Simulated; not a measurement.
## PtSSe/PtSSe (1T bilayer): band gap by G0W0 on HSE06

How far does one-shot GW move the HSE06 gap of PtSSe/PtSSe (1T bilayer)?

Calculated with the unnamed code; HSE06, then G0W0 on it, plane waves, PAW.

### 1. The structure

The cell holds 6 atoms: 2 Pt, 2 S and 2 Se. Cell: a = 3.594 Å, b = 3.594 Å, c = 38.100 Å, α = 90.0°, β = 90.0°, γ = 120.0°. Regions: layer 1 (PtSSe), 3 atoms (1 Pt, 1 S and 1 Se); layer 2 (PtSSe), 3 atoms (1 Pt, 1 S and 1 Se). Vacuum lies along c.

The structure was relaxed with PBEsol-D3(BJ). The runs that relaxed it are not among those shown. Spin-orbit coupling is left out unless a step names it. The Coulomb interaction is cut off across the vacuum.

### 2. HSE06 levels on the mesh and at the corners of the zone

The screened hybrid is the usual rung above semilocal functionals: a quarter of exact exchange, cut off beyond a few ångström.

This step: DFT, HSE06, plane waves, PAW; PAW set soft_1.

input.yaml reads:

```yaml
crystal:
  lattice:
    - [3.5939179393, 0.0, 0.0]
    - [-1.7969589697, 3.1124242346, 0.0]
    - [0.0, 0.0, 38.1]
  atoms:
    - { symbol: Pt, position: [0.0, 0.0, 0.4376916655] }
    - { symbol: S, position: [0.3333333333, 0.6666666667, 0.469094015] }
    - { symbol: Se, position: [0.6666666667, 0.3333333333, 0.4024793066] }
    - { symbol: Pt, position: [0.6666666667, 0.3333333333, 0.5623057712] }
    - { symbol: S, position: [0.0, 0.0, 0.5311928772] }
    - { symbol: Se, position: [0.3333333333, 0.6666666667, 0.5975206934] }
  periodic: [true, true, false]
kpoints:
  mp_grid: { grid: [6, 6, 1] }
  band_path:
    path:
      - [0.0, 0.0, 0.0]
      - [0.5, 0.0, 0.0]
      - [0.3333333333, 0.3333333333, 0.0]
      - [0.0666666667, 0.0666666667, 0.0]
      - [0.2666666667, 0.2666666667, 0.0]
      - [0.1, 0.1, 0.0]
    npoints: 1
hamiltonian:
  xc: hse06
  pseudopotentials: { kind: paw, paw: { folder: soft_1 } }
scf:
  occupations: { method: fixed }
  n_extra_bands: 6
output:
  eigenvalues: true
```

Run with:

```console
> dft run input.yaml --threads 8 --pin off --max-ram 17510MiB --backend cpu --events-out ev --progress --plain --runs-dir out
```

Numbers of over 12 decimals in the logs are rounded to 6 here.

The program printed:

```text
scf.n_extra_bands = 6 over 40 filled bands (N_el = 80.0): the run solves 46 bands
Engine: dft, aarch64-unknown-linux-gnu
Pseudopotentials: kind: paw
Pseudopotential: Pt, paw, valence charge 18, recommended cutoff 420 eV (normal), soft_1/Pt.paw
Pseudopotential: S, paw, valence charge 6, recommended cutoff 420 eV (normal), soft_1/S.paw
Pseudopotential: Se, paw, valence charge 16, recommended cutoff 420 eV (normal), soft_1/Se.paw
Functional definition: HSE06
  parameter a = 0.25
  parameter omega = 0.11/bohr
  exchange = pbe_x - a*pbe_x_sr(omega) + a*exact_x_sr(omega)
  correlation = pbe_c
davidson cushion auto → on  (no smearing: the cushion is to keep the highest requested band from converging to the state above it; pin scf.eigensolver.cushion to override)
Crystal: 6 atoms, lattice volume = 426.179 Å³
Basis set: ecut = 420 eV, 8191 PW (Γ)
Bands: 46, of which v1, the nominal top of the filled ones, is band 40 counted from 1 (39 counted from 0)
Symmetry: 6 space group operations
Space group: P3m1 (ITA 156), of the structure as read, at distance tolerance 7.5e-5 Å
k-points: 7 of 36 (time reversal used)
Non-local potential: Pt, projectors of the file, l = 0: 3, l = 1: 2, l = 2: 2, l = 3: 1
Non-local potential: S, projectors of the file, l = 0: 2, l = 1: 2, l = 2: 1
Non-local potential: Se, projectors of the file, l = 0: 2, l = 1: 2, l = 2: 3, l = 3: 1
PAW form: soft (Blöchl's): semilocal exchange-correlation on the pseudo side does not see the compensation charge
PAW frozen core: Pt, regenerated for the run's functional, and the local potential with it (the file was generated under x = pbe(κ = 0.804, μ = 0.219515), c = pbe(β = 0.066725))
PAW frozen core: S, regenerated for the run's functional, and the local potential with it (the file was generated under x = pbe(κ = 0.804, μ = 0.219515), c = pbe(β = 0.066725))
PAW frozen core: Se, regenerated for the run's functional, and the local potential with it (the file was generated under x = pbe(κ = 0.804, μ = 0.219515), c = pbe(β = 0.066725))
PAW one-centre angular grid: Pt, 590 points (default); XC on 64 Gauss nodes
PAW one-centre angular grid: S, 110 points (default); XC on 64 Gauss nodes
PAW one-centre angular grid: Se, 590 points (default); XC on 64 Gauss nodes
Initial density: superposition of atomic densities (neutral atoms: chi_scale 0, normalization atom)
Initial wavefunctions: pseudopotential atomic-orbital guess
Functional: x = pbe(κ = 0.804, μ = 0.219515), c = pbe(β = 0.066725), warm-up for x = pbe(κ = 0.804, μ = 0.219515) + 0.25 (exact − pbe) at short range (hse, ω = 0.207870 Å⁻¹), c = pbe(β = 0.066725); HSE06 as pw.x's `hse` composes it (authors' and Libxc's form: `xc: wpbeh`)
iter 1 solved again at ethr=1.38e-2 eV; its pass at ethr=1.00e-1 eV (dr2=1.10e1 eV) is discarded
SCF iter   1: F=—  HF=-37795.778438 eV  |F-HF|=—  |Δ(HF+E_count)|=         —  Δρ=4.73e-2  dr2=1.13e1  ethr=1.38e-2  ⟨swp⟩=3.4  Hψ=1690  notcnv=0
preconditioner: auto → none  [insulator: Δε(μ)=1.386 eV  Ē_g=8.483 eV  n_scr=54 (ndim 8)  ℏωp=11.9 eV  f_vac=0.710]
SCF iter   2: F=—  HF=-37797.874446 eV  |F-HF|=—  |Δ(HF+E_count)|=    2.10e0  Δρ=4.83e-2  dr2=2.71e1  ethr=1.38e-2  ⟨swp⟩=4.3  Hψ=908  notcnv=0  defer=3  recentre
SCF iter   3: F=—  HF=-37794.473627 eV  |F-HF|=—  |Δ(HF+E_count)|=    3.40e0  Δρ=1.81e-2  dr2=1.08e1  ethr=1.38e-2  ⟨swp⟩=3.9  Hψ=842  notcnv=0  defer=3
iter 4 solved again at ethr=9.62e-4 eV; its pass at ethr=1.34e-2 eV (dr2=7.70e-1 eV) is discarded
SCF iter   4: F=—  HF=-37793.730368 eV  |F-HF|=—  |Δ(HF+E_count)|=   7.43e-1  Δρ=1.36e-2  dr2=7.84e-1  ethr=9.62e-4  ⟨swp⟩=3.6  Hψ=1456  notcnv=0  defer=4
SCF iter   5: F=—  HF=-37793.859063 eV  |F-HF|=—  |Δ(HF+E_count)|=   1.29e-1  Δρ=1.10e-2  dr2=2.65e0  ethr=9.62e-4  ⟨swp⟩=4.7  Hψ=802  notcnv=0  defer=2  recentre
SCF iter   6: F=—  HF=-37793.674137 eV  |F-HF|=—  |Δ(HF+E_count)|=   1.85e-1  Δρ=5.79e-3  dr2=1.80e-1  ethr=9.62e-4  ⟨swp⟩=3.4  Hψ=743  notcnv=0  defer=1
SCF iter   7: F=—  HF=-37793.663095 eV  |F-HF|=—  |Δ(HF+E_count)|=   1.10e-2  Δρ=2.00e-3  dr2=1.34e-2  ethr=2.25e-4  ⟨swp⟩=3.1  Hψ=727  notcnv=0
SCF iter   8: F=—  HF=-37793.663106 eV  |F-HF|=—  |Δ(HF+E_count)|=   1.08e-5  Δρ=9.30e-4  dr2=2.17e-2  ethr=1.67e-5  ⟨swp⟩=4.1  Hψ=852  notcnv=0
[...]
SCF 1 stopped early in 11 iterations: F = -37793.661458 eV  dr2 = 1.72e-5
  greatest PAW one-centre occupation: 1.000 electrons in one spin orbital (limit 2), on the Pt atom at site 3 (counted from 0), in its partial waves of l = 0
Initial density: handed on by an earlier stage of this run
Initial wavefunctions: those handed on with the density
Functional: x = pbe(κ = 0.804, μ = 0.219515) + 0.25 (exact − pbe) at short range (hse, ω = 0.207870 Å⁻¹), c = pbe(β = 0.066725); HSE06 as pw.x's `hse` composes it (authors' and Libxc's form: `xc: wpbeh`)
Exchange kernel: α = 0.2500, screened, ω = 0.2079 Å⁻¹, Wigner–Seitz truncation, v(0) = 1046.2900 eV·Å³, q-mesh 6×6×1, nearest image of the exchange supercell L = 21.56 Å, pair-density grid 18×18×180, without the augmentation charges, whose exchange is taken in its separable form by FFT convolution over the k-point mesh (sized by the pseudopotential files, 24×24×256 at the most), smooth part of the exact exchange by density-matrix convolution
Frozen-core exchange: fock
[...]
preconditioner: auto → none  [insulator: Δε(μ)=1.377 eV  Ē_g=9.801 eV  n_scr=54 (ndim 8)  ℏωp=11.9 eV  f_vac=0.714]
[...]
SCF iter   5: F=—  HF=-37802.069711 eV  |F-HF|=—  |Δ(HF+E_count)|=   2.96e-2  Δρ=7.08e-4  dr2=7.66e-4  ethr=2.15e-7  ⟨swp⟩=6.1  Hψ=1381  notcnv=0  defer=1
SCF iter   6: F=—  HF=-37802.069495 eV  |F-HF|=—  |Δ(HF+E_count)|=   2.16e-4  Δρ=2.24e-4  dr2=3.10e-4  ethr=2.15e-7  ⟨swp⟩=3.0  Hψ=882  notcnv=0
SCF iter   7: F=—  HF=-37802.070675 eV  |F-HF|=—  |Δ(HF+E_count)|=   1.18e-3  Δρ=2.23e-4  dr2=1.80e-4  ethr=1.19e-7  ⟨swp⟩=5.1  Hψ=1120  notcnv=0  defer=2
SCF iter   8: F=-37802.070631 eV  HF=-37802.070634 eV  |F-HF|=3.58e-6  |Δ(HF+E_count)|=   4.08e-5  Δρ=3.14e-5  dr2=2.00e-5  ethr=1.19e-7  ⟨swp⟩=3.0  Hψ=810  notcnv=0
SCF 2 stopped early in 8 iterations: F = -37802.070631 eV  dr2 = 2.00e-5
hybrid outer 1: dexx = +3.723e-2 eV, tail = 2.40e-4 eV
Exchange kernel: α = 0.2500, screened, ω = 0.2079 Å⁻¹, Wigner–Seitz truncation, v(0) = 1046.2900 eV·Å³, q-mesh 6×6×1, nearest image of the exchange supercell L = 21.56 Å, pair-density grid 18×18×180, without the augmentation charges, whose exchange is taken in its separable form by FFT convolution over the k-point mesh (sized by the pseudopotential files, 24×24×256 at the most), smooth part of the exact exchange by density-matrix convolution
Frozen-core exchange: fock
SCF iter   1: F=—  HF=-37802.071060 eV  |F-HF|=—  |Δ(HF+E_count)|=         —  Δρ=6.15e-5  dr2=1.82e-5  ethr=1.50e-6  ⟨swp⟩=3.1  Hψ=746  notcnv=0
preconditioner: auto → none  [insulator: Δε(μ)=1.434 eV  Ē_g=9.823 eV  n_scr=54 (ndim 8)  ℏωp=11.9 eV  f_vac=0.714]
SCF iter   2: F=—  HF=-37802.071064 eV  |F-HF|=—  |Δ(HF+E_count)|=   3.95e-6  Δρ=2.44e-5  dr2=2.03e-5  ethr=1.72e-8  ⟨swp⟩=4.3  Hψ=1083  notcnv=0
iter 3 solved again at ethr=1.50e-9 eV; its pass at ethr=1.72e-8 eV (dr2=1.20e-6 eV) is discarded
SCF iter   3: F=—  HF=-37802.071063 eV  |F-HF|=—  |Δ(HF+E_count)|=   1.34e-6  Δρ=1.46e-5  dr2=1.80e-6  ethr=1.50e-9  ⟨swp⟩=3.1  Hψ=1458  notcnv=0
SCF iter   4: F=—  HF=-37802.071066 eV  |F-HF|=—  |Δ(HF+E_count)|=   3.31e-6  Δρ=1.10e-5  dr2=4.12e-7  ethr=1.50e-9  ⟨swp⟩=4.3  Hψ=914  notcnv=0  defer=10
SCF iter   5: F=-37802.071066 eV  HF=-37802.071066 eV  |F-HF|=1.63e-8  |Δ(HF+E_count)|=   6.54e-8  Δρ=1.97e-6  dr2=4.54e-8  ethr=4.24e-10  ⟨swp⟩=3.6  Hψ=764  notcnv=0  defer=2
SCF 3 converged in 5 iterations: F = -37802.071066 eV  dr2 = 4.54e-8
hybrid outer 2: dexx = +5.128e-6 eV, tail = 2.24e-7 eV, Δε = 5.23e-3 eV (about 2.23e-4 eV left of the loop's levels)
NSCF: frozen V_eff on 6 k-points
hybrid SCF converged: 2 outer / 13 inner (+11 warm-up), last move |dexx| = 5.13e-6 eV, tail = 2.24e-7 eV
Stability not checked: this state was not tested for a lower state beside it, because the functional holds exact exchange (a hybrid, or Hartree-Fock), whose exchange loop this test does not read (fock_operator; see scf.lower_state_search)
Free energy (F): -37802.071067 eV
Frozen-core exchange: fock
Harris-Foulkes:  -37802.071067 eV  (|F-HF|=1.63e-8)
Internal energy: -37802.071067 eV  (E = F + TS)
E sigma→0 (E₀):  -37802.071067 eV
Fermi energy:    -5.405659 eV
--- Per-component energies (eV) ---
  E_band       = -2840.008134
  E_kinetic    = 1624.230169
  E_local      = -330816.723340  (includes V_loc(G=0)·N_el)
  E_nonlocal   = -233.383085
  E_hartree    = 164352.144717
  E_xc         = -652.444718
  E_vxc        = -709.387100  (∫ρ·V_xc dr)
  E_exx        = -286.700761  (= α·E_x^exact, valence–valence)
  E_paw        = -24321.810759  (= ΣΔE_a)
  E_vpaw       = -835.623768  (= ΣTr[D̂ρ^β])
  E_aug_tail   = 0.001500  (compensation charges beyond the density's cutoff)
  E_ewald      = 152539.000128
  E_core_change = -6.384919  (= ΣΔE_core)
  E_smearing   = -0.000000  (= −TS)
  E_closure    = -0.000000  (closes the sum)
  Σ components = -37802.071067   (vs F -37802.071067, Δ=7.28e-12)
--- Band table (eV; the first three rows and the last of 7) ---
  k-point 0: bands = [... 36 lower, -6.4589, -6.1129, -6.1129, -5.5151, -2.4141, -2.4141, -2.0187, -2.0187, ... 2 higher]
  k-point 1: bands = [... 36 lower, -6.5739, -6.5462, -6.1927, -5.4057, -3.6001, -3.2772, -2.8021, -2.3187, ... 2 higher]
  k-point 2: bands = [... 36 lower, -7.4712, -7.0835, -6.9893, -6.5536, -3.6610, -2.9873, -2.8885, -2.3068, ... 2 higher]
  k-point 6: bands = [... 36 lower, -7.7432, -7.6630, -7.2923, -7.0456, -3.9702, -3.6350, -3.2345, -2.6256, ... 2 higher]
  the weakly bound empty levels are not read free of the cell's end (exact_exchange)
```

The job ended after 2.3 min (8 threads of Arm Neoverse V1, shared host; peak memory 7.3 GiB).

Numbers from this step:

```yaml
gap: 1.122 eV
valence_top_at: k = (0.067, 0.067, 0.000)
conduction_bottom_at: k = (0.267, 0.267, 0.000)
least_direct_gap: 1.806 eV
cell_height: 38.1 Å
thickness_between_outer_atoms: 7.431 Å
ionisation_potential_top_face: 5.258 eV
electron_affinity_top_face: 4.136 eV
exact_exchange_fraction: 0.25
```

The gap is indirect, with the least direct gap 0.68 eV higher.

[end of part 1 of 2]

[Paths, hosts, dates, memory and timing lines, banners, echoed tables and standing remarks are left out of the program output.]

[Logs are printed without paths, hosts, clocks, repeated set-up lines and the standing remarks that a program may print on its own settings, such as how far it seeks lower states.]

[Runs of the session that timed out or met a known fault of the program may be left out.]

[Cells called generated may have been cut or substituted from an entry of the Crystallography Open Database or the Materials Project.]

[Hosts, paths, dates, database ids (printed as entryN), source tags and the programs' standing remarks are cut or masked in the printed files.]
